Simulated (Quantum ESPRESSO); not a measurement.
# Barium (Im-3m): phonons by linear response, part 2 of 3

How does Barium (Im-3m) vibrate, and is this structure a minimum?

Quantum ESPRESSO 7.5; DFT PBE, scalar-relativistic, plane waves, PseudoDojo norm-conserving pseudopotentials.

So far. Step 2 (A first look): No gap opens on this mesh, so smearing is kept; the start stands at 0.15 GPa. Step 4 (Self-consistent run for the response): The cell stands at -0.001 GPa, close enough for phonons. The relaxed cell has a = 5.029 Å (conventional setting).

The database entry behind the starting cell differs from later determinations by our own check (0.1 to 0.3 % short, probably kX units), so it need not match the best structure at ambient conditions.

### 5. Phonons on a q mesh

Linear response treats each wavevector in the unit cell, with no supercell; the 4×4×4 mesh fixes the range of the force constants to be had.

ph.in reads:

```
phonons
&inputph
   prefix = 'x'
   outdir = './tmp'
   fildyn = 'x.dyn'
   tr2_ph = 1.0d-18
   alpha_mix(1) = 0.4
   nmix_ph = 8
   ldisp = .true.
   nq1 = 4
   nq2 = 4
   nq3 = 4
/
```

On the command line:

```
$ OMP_NUM_THREADS=1 mpirun -n 4 ph.x -nk 4 -in ph.in > ph.out
```

Numbers of over 12 decimals in the logs are rounded to 6 here.

Output:

```text
[banners, grids, parts of the stress and lines that vanish by symmetry left out]
[banner, memory and clock lines left out]
Program PHONON v.7.5

     ./tmp/x.save/

     IMPORTANT: XC functional enforced from input :
     Exchange-correlation= PBE
                           (   1   4   3   4   0   0   0)
     Any further DFT definition will be discarded
     Please, verify this is what you really want

     G-vector sticks info

     Reading collected, re-writing distributed wavefunctions in ./tmp/

     Dynamical matrices for ( 4, 4, 4)  uniform grid of q-points
     (   8 q-points):
       N         xq(1)         xq(2)         xq(3)
       1   0.000000000   0.000000000   0.000000000
       2   0.000000000  -0.216506351   0.216506351
       3   0.000000000   0.433012702  -0.433012702
       4  -0.216506351   0.649519053  -0.433012702
[...]
Number and degeneracy of irreps per q-point
       N         xq(1)         xq(2)         xq(3)   N irreps
       1   0.000000000   0.000000000   0.000000000       1
        3
       2   0.000000000  -0.216506351   0.216506351       3
     No degeneracy
       3   0.000000000   0.433012702  -0.433012702       3
     No degeneracy
       4  -0.216506351   0.649519053  -0.433012702       3
     No degeneracy
       5   0.000000000   0.000000000   0.433012702       2
        1   2
       6   0.000000000   0.649519053  -0.216506351       3
     No degeneracy
       7   0.433012702  -0.433012702   0.433012702       1
        3
       8   0.000000000   0.000000000  -0.866025404       1
        3

     Calculation of q =    0.0000000   0.0000000   0.0000000

     phonons

     bravais-lattice index     =            0
     lattice parameter (alat)  =       8.2300  a.u.
     unit-cell volume          =     429.1194 (a.u.)^3
     number of atoms/cell      =            1
     number of atomic types    =            1
     kinetic-energy cut-off    =      63.0000  Ry
     charge density cut-off    =     252.0000  Ry
     convergence threshold     =      1.0E-18
     beta                      =       0.4000
     number of iterations used =            8
     Exchange-correlation= PBE
                           (   1   4   3   4   0   0   0)

     celldm(1)=    8.23000  celldm(2)=    0.00000  celldm(3)=    0.00000
     celldm(4)=    0.00000  celldm(5)=    0.00000  celldm(6)=    0.00000

     crystal axes: (cart. coord. in units of alat)
               a(1) = (  0.5774  0.5774  0.5774 )
               a(2) = ( -0.5774  0.5774  0.5774 )
               a(3) = ( -0.5774 -0.5774  0.5774 )

     reciprocal axes: (cart. coord. in units 2 pi/alat)
               b(1) = (  0.8660  0.0000  0.8660 )
               b(2) = ( -0.8660  0.8660  0.0000 )
               b(3) = (  0.0000 -0.8660  0.8660 )

     Atoms inside the unit cell:

     Cartesian axes

     site n.  atom      mass           positions (alat units)
        1  Ba    137.3270   tau(    1) = (    0.00000    0.00000    0.00000  )

     Computing dynamical matrix for
                    q = (   0.0000000   0.0000000   0.0000000 )

     49 Sym.Ops. (with q -> -q+G )

     G cutoff =  432.3554  (  28897 G-vectors)     FFT grid: ( 45, 45, 45)

     number of k points=    72  Marzari-Vanderbilt smearing, width (Ry)=  0.0200

     PseudoPot. # 1 for Ba read from file:
     ./pseudo/Ba.upf
     Pseudo is Norm-conserving + core correction, Zval = 10.0

     Mode symmetry, O_h (m-3m)  point group:

     Atomic displacements:
     There are    1 irreducible representations

     Representation     1      3 modes -  To be done

     Alpha used in Ewald sum =   2.6000

     Representation #   1 modes #   1   2   3

     Self-consistent Calculation
      iter #   1   av.it.:   5.1
      thresh= 1.000E-02 alpha_mix =  0.400 |ddv_scf|^2 =  1.665E-07
      iter #   2   av.it.:   9.1
      thresh= 4.081E-05 alpha_mix =  0.400 |ddv_scf|^2 =  1.308E-08
      iter #   3   av.it.:   9.4
      thresh= 1.144E-05 alpha_mix =  0.400 |ddv_scf|^2 =  5.828E-10
      iter #   4   av.it.:   9.9
      thresh= 2.414E-06 alpha_mix =  0.400 |ddv_scf|^2 =  1.945E-12
[...]
End of self-consistent calculation

     Convergence has been achieved

     Number of q in the star =    1
     List of q in the star:
[...]
Diagonalizing the dynamical matrix

     q = (    0.000000000   0.000000000   0.000000000 )

 **************************************************************************
     freq (    1) =      -0.020977 [THz] =      -0.699703 [cm-1]
     freq (    2) =      -0.020977 [THz] =      -0.699703 [cm-1]
     freq (    3) =      -0.020977 [THz] =      -0.699703 [cm-1]
 **************************************************************************

     Mode symmetry, O_h (m-3m)  point group:

     freq (   1-   3) =         -0.7  [cm-1]   --> T_1u G_15  G_4- I

     Calculation of q =    0.0000000  -0.2165064   0.2165064
     [... set-up and bands at k+q left out ...]

     Mode symmetry, C_2v (mm2)  point group:

     Atomic displacements:
     There are    3 irreducible representations

     Representation     1      1 modes -  To be done

     Representation     2      1 modes -  To be done

     Representation     3      1 modes -  To be done

     Message from routine init_vloc:
     Interpolation table for Vloc re-allocated

     Alpha used in Ewald sum =   2.6000

     Representation #   1 mode #   1

     Self-consistent Calculation

[...]
[... iterations left out ...]
[...]
End of self-consistent calculation

     Convergence has been achieved

     Representation #   2 mode #   2

     Self-consistent Calculation

[...]
[... iterations left out ...]
[...]
End of self-consistent calculation

     Convergence has been achieved

     Representation #   3 mode #   3

     Self-consistent Calculation

[...]
[... iterations left out ...]
[...]
End of self-consistent calculation

     Convergence has been achieved

     Number of q in the star =   12
     List of q in the star:
[...]
Diagonalizing the dynamical matrix

     q = (    0.000000000  -0.216506351   0.216506351 )

 **************************************************************************
     freq (    1) =       0.495340 [THz] =      16.522766 [cm-1]
     freq (    2) =       1.089244 [THz] =      36.333267 [cm-1]
     freq (    3) =       1.536429 [THz] =      51.249770 [cm-1]
 **************************************************************************

     Mode symmetry, C_2v (mm2)  point group:

     freq (   1-   1) =         16.5  [cm-1]   --> B_1  D_3  S_3
     freq (   2-   2) =         36.3  [cm-1]   --> B_2  D_4  S_4
     freq (   3-   3) =         51.2  [cm-1]   --> A_1  D_1  S_1

     Calculation of q =    0.0000000   0.4330127  -0.4330127
     [... set-up and bands at k+q left out ...]

     Mode symmetry, D_2h (mmm)  point group:

     Atomic displacements:
     There are    3 irreducible representations

[...]
Alpha used in Ewald sum =   2.6000

     Representation #   1 mode #   1

[...]
[... iterations left out ...]
[...]
Convergence has been achieved

[...]
Convergence has been achieved

[...]
Convergence has been achieved

     Number of q in the star =    6
     List of q in the star:
[...]
Diagonalizing the dynamical matrix

     q = (    0.000000000   0.433012702  -0.433012702 )

[...]
freq (    1) =       0.690639 [THz] =      23.037233 [cm-1]
     freq (    2) =       1.569536 [THz] =      52.354096 [cm-1]
     freq (    3) =       2.238825 [THz] =      74.679147 [cm-1]
[...]
Mode symmetry, D_2h (mmm)  point group:

     freq (   1-   1) =         23.0  [cm-1]   --> B_2u
     freq (   2-   2) =         52.4  [cm-1]   --> B_1u
     freq (   3-   3) =         74.7  [cm-1]   --> B_3u

     Calculation of q =   -0.2165064   0.6495191  -0.4330127
     [... set-up and bands at k+q left out ...]

     Mode symmetry, C_s (m)     point group:

     Atomic displacements:
     There are    3 irreducible representations

[...]
Alpha used in Ewald sum =   2.6000

[...]
Convergence has been achieved

[...]
Convergence has been achieved

[...]
Convergence has been achieved

     Number of q in the star =   24
     List of q in the star:
[...]
Diagonalizing the dynamical matrix

     q = (   -0.216506351   0.649519053  -0.433012702 )

[...]
freq (    1) =       1.021199 [THz] =      34.063535 [cm-1]
     freq (    2) =       1.609225 [THz] =      53.677973 [cm-1]
     freq (    3) =       2.061421 [THz] =      68.761606 [cm-1]
[...]
Mode symmetry, C_s (m)     point group:

     freq (   1-   1) =         34.1  [cm-1]   --> A'
     freq (   2-   2) =         53.7  [cm-1]   --> A''
     freq (   3-   3) =         68.8  [cm-1]   --> A'

     Calculation of q =    0.0000000   0.0000000   0.4330127
     [... set-up and bands at k+q left out ...]

     Mode symmetry, C_4v (4mm)  point group:

     Atomic displacements:
     There are    2 irreducible representations

[...]
Alpha used in Ewald sum =   2.6000

[...]
Convergence has been achieved

     Representation #   2 modes #   2   3

[...]
Convergence has been achieved

     Number of q in the star =    6
     List of q in the star:
[...]
Diagonalizing the dynamical matrix

     q = (    0.000000000   0.000000000   0.433012702 )

[...]
freq (    1) =       1.388704 [THz] =      46.322193 [cm-1]
     freq (    2) =       1.530231 [THz] =      51.043017 [cm-1]
     freq (    3) =       1.530231 [THz] =      51.043017 [cm-1]
[...]
Mode symmetry, C_4v (4mm)  point group:

     freq (   1-   1) =         46.3  [cm-1]   --> A_1  G_1 D_1
     freq (   2-   3) =         51.0  [cm-1]   --> E    G_5 D_5

     Calculation of q =    0.0000000   0.6495191  -0.2165064
     [... set-up and bands at k+q left out ...]

     Mode symmetry, C_2v (mm2)  point group:

     Atomic displacements:
     There are    3 irreducible representations

[...]
Alpha used in Ewald sum =   2.6000

[...]
Convergence has been achieved

     Representation #   2 mode #   2

[...]
Convergence has been achieved

     Representation #   3 mode #   3

[...]
Convergence has been achieved

     Number of q in the star =   12
     List of q in the star:
[...]
Diagonalizing the dynamical matrix

     q = (    0.000000000   0.649519053  -0.216506351 )

[...]
freq (    1) =       1.418042 [THz] =      47.300790 [cm-1]
     freq (    2) =       1.891673 [THz] =      63.099429 [cm-1]
     freq (    3) =       2.231826 [THz] =      74.445713 [cm-1]
[...]
Mode symmetry, C_2v (mm2)  point group:

     freq (   1-   1) =         47.3  [cm-1]   --> A_1  D_1  S_1
     freq (   2-   2) =         63.1  [cm-1]   --> B_1  D_3  S_3
     freq (   3-   3) =         74.4  [cm-1]   --> B_2  D_4  S_4

     Calculation of q =    0.4330127  -0.4330127   0.4330127
     [... set-up and bands at k+q left out ...]

     Mode symmetry, T_d (-43m)  point group:

     Atomic displacements:
     There are    1 irreducible representations

     Representation     1      3 modes -  To be done

     Alpha used in Ewald sum =   2.6000

     Representation #   1 modes #   1   2   3

     Self-consistent Calculation

[...]
[... iterations left out ...]
[...]
End of self-consistent calculation

     Convergence has been achieved

     Number of q in the star =    2
     List of q in the star:
[...]
2   0.433012702  -0.433012702  -0.433012702

     Diagonalizing the dynamical matrix

     q = (    0.433012702  -0.433012702   0.433012702 )

[...]
freq (    1) =       1.659387 [THz] =      55.351206 [cm-1]
     freq (    2) =       1.659387 [THz] =      55.351206 [cm-1]
     freq (    3) =       1.659387 [THz] =      55.351206 [cm-1]
[...]
Mode symmetry, T_d (-43m)  point group:

     freq (   1-   3) =         55.4  [cm-1]   --> T_2  G_15 P_4

     Calculation of q =    0.0000000   0.0000000  -0.8660254
     [... set-up and bands at k+q left out ...]

     Mode symmetry, O_h (m-3m)  point group:

     Atomic displacements:
     There are    1 irreducible representations

     Representation     1      3 modes -  To be done

     Alpha used in Ewald sum =   2.6000

     Representation #   1 modes #   1   2   3

     Self-consistent Calculation

      iter #   1   av.it.:   5.5
      thresh= 1.000E-02 alpha_mix =  0.400 |ddv_scf|^2 =  8.467E-07

      [... iterations left out ...]
      iter #   9   av.it.:  10.3
      thresh= 1.054E-10 alpha_mix =  0.400 |ddv_scf|^2 =  2.897E-19

     End of self-consistent calculation

     Convergence has been achieved

     Number of q in the star =    1
     List of q in the star:
          1   0.000000000   0.000000000  -0.866025404

     Diagonalizing the dynamical matrix

     q = (    0.000000000   0.000000000  -0.866025404 )

 **************************************************************************
     freq (    1) =       2.238227 [THz] =      74.659206 [cm-1]
     freq (    2) =       2.238227 [THz] =      74.659206 [cm-1]
     freq (    3) =       2.238227 [THz] =      74.659206 [cm-1]
 **************************************************************************

     Mode symmetry, O_h (m-3m)  point group:

     freq (   1-   3) =         74.7  [cm-1]   --> T_1u G_15  G_4-


[key lines of the parts left out:]
the Fermi energy is     5.8091 ev
```

The job ended after 60 min (4 MPI ranks of Arm Neoverse V1, shared host; 4 h of CPU time).

Read from the output:

```
largest acoustic frequency at the zone centre before the sum rule  : -0.7 cm⁻¹
lowest mode on the q mesh (acoustic ones at the zone centre apart) : 16.52 cm⁻¹
```

Frequencies (cm⁻¹) at each irreducible wavevector; negative means imaginary. Frequencies by wavevector:

```tsv
q (fractions)	star	mode 1	mode 2	mode 3
0 0 0	1	-0.7	-0.7	-0.7
0 0 0.25	12	16.52	36.33	51.25
0 0 -0.5	6	23.04	52.35	74.68
0 0.25 -0.5	24	34.06	53.68	68.76
0.25 0.25 0.25	6	46.32	51.04	51.04
0.25 0.25 -0.5	12	47.3	63.1	74.45
0.25 -0.25 0.25	2	55.35	55.35	55.35
-0.5 -0.5 -0.5	1	74.66	74.66	74.66
```

The acoustic modes at Γ come out as far as 0.7 cm⁻¹ from zero, where they should vanish, a small numerical error.

### 6. Force constants in real space

The dynamical matrices of the mesh are Fourier-transformed to force constants in real space.

q2r.in reads:

```
&input
   fildyn = 'x.dyn'
   zasr = 'crystal'
   flfrc = 'x.fc'
/
```

On the command line:

```
$ q2r.x < q2r.in > q2r.out
```

Output:

```text
[banners, grids, parts of the stress and lines that vanish by symmetry left out]
[banner, memory and clock lines left out]
Program Q2R v.7.5

  reading grid info from file x.dyn0

  reading force constants from file x.dyn1
  Dielectric Tensor not found
  nqs=            1
 q=   0.00000000  0.00000000  0.00000000
  reading force constants from file x.dyn2
  nqs=           12
 q=   0.00000000 -0.21650635  0.21650635
[...]
reading force constants from file x.dyn7
  nqs=            2
[...]
q=   0.43301270 -0.43301270 -0.43301270
  reading force constants from file x.dyn8
  nqs=            1
 q=   0.00000000  0.00000000 -0.86602540

      q-space grid ok, #points =   64

      fft-check success (sum of imaginary terms < 10^-12)
```

The job ended after 0.45 s (1 thread).

### 7. Interpolated phonon bands

From the force constants any wavevector is cheap; points of the mesh come back as solved, but for the sum rule and, in polar crystals, the LO-TO term at Γ; the rest is interpolation.

matdyn.in reads:

```
&input
   asr = 'crystal'
   flfrc = 'x.fc'
   flfrq = 'x.freq'
   flvec = 'x.modes'
   q_in_band_form = .true.
   q_in_cryst_coord = .true.
/
8
  0.0000000   0.0000000   0.0000000  12  ! GAMMA
  0.5000000   0.5000000  -0.5000000  12  ! H
  0.5000000   0.0000000  -0.5000000  12  ! N
  0.0000000   0.0000000   0.0000000  12  ! GAMMA
  0.7500000   0.2500000  -0.2500000  12  ! P
  0.5000000   0.5000000  -0.5000000   1  ! H
  0.7500000   0.2500000  -0.2500000  12  ! P
  0.5000000   0.0000000  -0.5000000   1  ! N
```

On the command line:

```
$ matdyn.x -in matdyn.in > matdyn.out
```

Output:

```text
[banner, memory and clock lines left out]
Program MATDYN v.7.5

 mass for atomic type   1 not given; uses mass from file x.fc
 Norm of the difference between old and new effective charges:    0.000000

 Norm of the difference between old and new force-constants:   1.10202e-06

     Message from routine matdyn:
     Z* not found in file x.fc, TO-LO splitting at q=0 will be absent!
     Message from routine matdyn:
     Z* not found in file x.fc, TO-LO splitting at q=0 will be absent!

Note: The following floating-point exceptions are signalling: IEEE_UNDERFLOW_FLAG
```

Run time: 0.45 s. Hardware: 1 thread.

Numbers from this step:

| Quantity | Value |
| --- | --- |
| lowest frequency on the path | 0 cm⁻¹ |
| mean frequency | 50.1 cm⁻¹ |
| Debye temperature (second moment) | 98 K |
| logarithmic mean frequency | 46.7 cm⁻¹ |

Matdyn.x, sum rule crystal. The phonon branches at the labelled points (cm⁻¹):

```tsv
point	branch 1	branch 2	branch 3
Γ	0	0	0
halfway	46	51	51
H	75	75	75
halfway	47	63	74
N	23	52	75
halfway	16	36	51
Γ	0	0	0
halfway	33	33	61
P	55	55	55
halfway	40	68	68
H	75	75	75
jump to P	55	55	55
halfway	38	55	69
N	23	52	75
```

The phonon branches as a text plot (rows in cm⁻¹):

```
     73 |           ***********                         ***    **
     70 |          *  **       *                      **      *
     67 |         *    **                   **      **   *   *
     64 |        **      *      *             *    *        *
     61 |        *                         *   *  *     *
     58 |       *         *                      *         *
     54 |               *  **             *     *      *   *****
     51 |      **            **  *             * *         *    *
     48 |                *     *              *             *
     45 |     **                * *      *   *    *   *
     42 |                                          *         *
     39 |     *                             *       **
     36 |    *            *      * *    *
     33 |    *                             *                  *
     30 |                  *      *
     26 |   *               *      *      *                    *
     23 |                    **        * *                      *
     20 |  *                   **
     17 |  *                     *  *   *
     14 |                         * *
     11 | *                        *   *
      8 | *                          *
      5 |                           *
      2 |*                           **
         Γ           H       N        Γ         P        H|P    N
```

Lowest modes at the softest wavevector of the mesh; phase exp(i q.(R + tau)). Modes at q = (0.250, 0.250, 0.000):

```tsv
mode	frequency (cm⁻¹)
1	16.5
2	36.3
3	51.2
```

Displacements in mode 1 (16.5 cm⁻¹), the largest set to 1, in the home cell:
```
Ba1  0.00  1.00 -1.00
```

Displacements in mode 3 (51.2 cm⁻¹), the largest set to 1, in the home cell:
```
Ba1 0.00 1.00 1.00
```

Force constants by pair (phonopy on the run's constants); pairs near half the supercell's span include their periodic images. Pair force constants, by row:

```tsv
atom	neighbour	distance (Å)	third of the trace (eV/Å²)	along the pair's line (eV/Å²)
Ba1	itself	0	1.406	–
Ba1	Ba	4.355	-0.163	-0.4909
Ba1	Ba	5.029	-0.0286	-0.0214
Ba1	Ba	7.112	0.0071	0.0251
```

Harmonic mean-square displacement, third of the trace. Mean-square displacements:

```tsv
T (K)	Ba1 U_eq (Å²)
0	0.00289
100	0.01289
300	0.03788
600	0.07562
```

Mode patterns, pair constants, displacements and means over the zone were worked out by phonopy from the force constants of q2r.x.

All branches are real along the path.

### 8. Density of states

Sums over the zone need many more wavevectors than were solved, so the interpolation is sampled on a dense mesh.

matdyn.in reads:

```
&input
   asr = 'crystal'
   flfrc = 'x.fc'
   dos = .true.
   fldos = 'x.dos'
   nk1 = 13
   nk2 = 13
   nk3 = 13
   deltaE = 0.3
/
```

On the command line:

```
$ matdyn.x -in matdyn.in > matdyn.out
```

Output:

```text
[banner, memory and clock lines left out]
Program MATDYN v.7.5

 mass for atomic type   1 not given; uses mass from file x.fc
 Norm of the difference between old and new effective charges:    0.000000

 Norm of the difference between old and new force-constants:   1.10202e-06

     Message from routine matdyn:
     Z* not found in file x.fc, TO-LO splitting at q=0 will be absent!

Note: The following floating-point exceptions are signalling: IEEE_UNDERFLOW_FLAG
```

Elapsed: 0.82 s, on 1 thread.

Numbers from this step:

- share of modes beyond 3i cm⁻¹ on the dense interpolated mesh: 0
- zero-point energy per atom: 9.34 meV
- heat capacity at 300 K: 24.81 J/(mol atoms K)
- vibrational entropy at 300 K: 62.16 J/(mol atoms K)

The phonon density of states has structure finer than the step of the table below, so its rows give means over 2 cm⁻¹, whole bins alone (the curve runs from 0 to 74.4 cm⁻¹). Peaks (cm⁻¹: height): 35.4: 0.0577, 53.4: 0.0785, 71.7: 0.104, 73.8: 0.120.

Tetrahedra. The phonon density of states by wavenumber; means over each step:

```tsv
wavenumber (cm⁻¹)	phonon density of states (1/cm⁻¹/cell)
2	5.5e-5
4	2.1e-4
6	8.3e-4
8	0.00127
10	0.00170
12	0.00362
14	0.00575
16	0.00728
18	0.0125
20	0.0152
22	0.0216
24	0.0330
26	0.0415
28	0.0453
30	0.0493
32	0.0513
34	0.0538
36	0.0567
38	0.0494
40	0.0444
42	0.0400
44	0.0398
46	0.0413
48	0.0431
50	0.0499
52	0.0659
54	0.0734
56	0.0655
58	0.0544
60	0.0488
62	0.0485
64	0.0529
66	0.0647
68	0.0896
70	0.0943
72	0.0913
```

Harmonic thermodynamic functions per atom, summed over the density of states scaled to three modes an atom; melting is ignored. Thermodynamic functions:

```tsv
T (K)	F_vib (meV/atom)	S (J/mol-atom/K)	C_V (J/mol-atom/K)
0	9.34	0	0
50	5.12	19.63	20.79
100	-9.48	35.28	23.79
200	-55.73	52.13	24.65
300	-115.3	62.16	24.81
400	-183.6	69.31	24.87
500	-258.4	74.86	24.9
600	-338.4	79.4	24.91
700	-422.8	83.24	24.92
800	-510.8	86.57	24.93
900	-602.1	89.5	24.93
1000	-696.2	92.13	24.93
```

At 300 K the heat capacity has reached 99 % of the Dulong-Petit value.

(Continued in part 3 of 3.)

[Host names and launcher messages were left out of these logs when they were recorded.]

[Logs are printed without paths, hosts, clocks, repeated set-up lines and the standing remarks that a program may print on its own settings, such as how far it seeks lower states.]

[Hosts, paths, dates, database ids (printed as entryN), source tags and the programs' standing remarks are cut or masked in the printed files.]
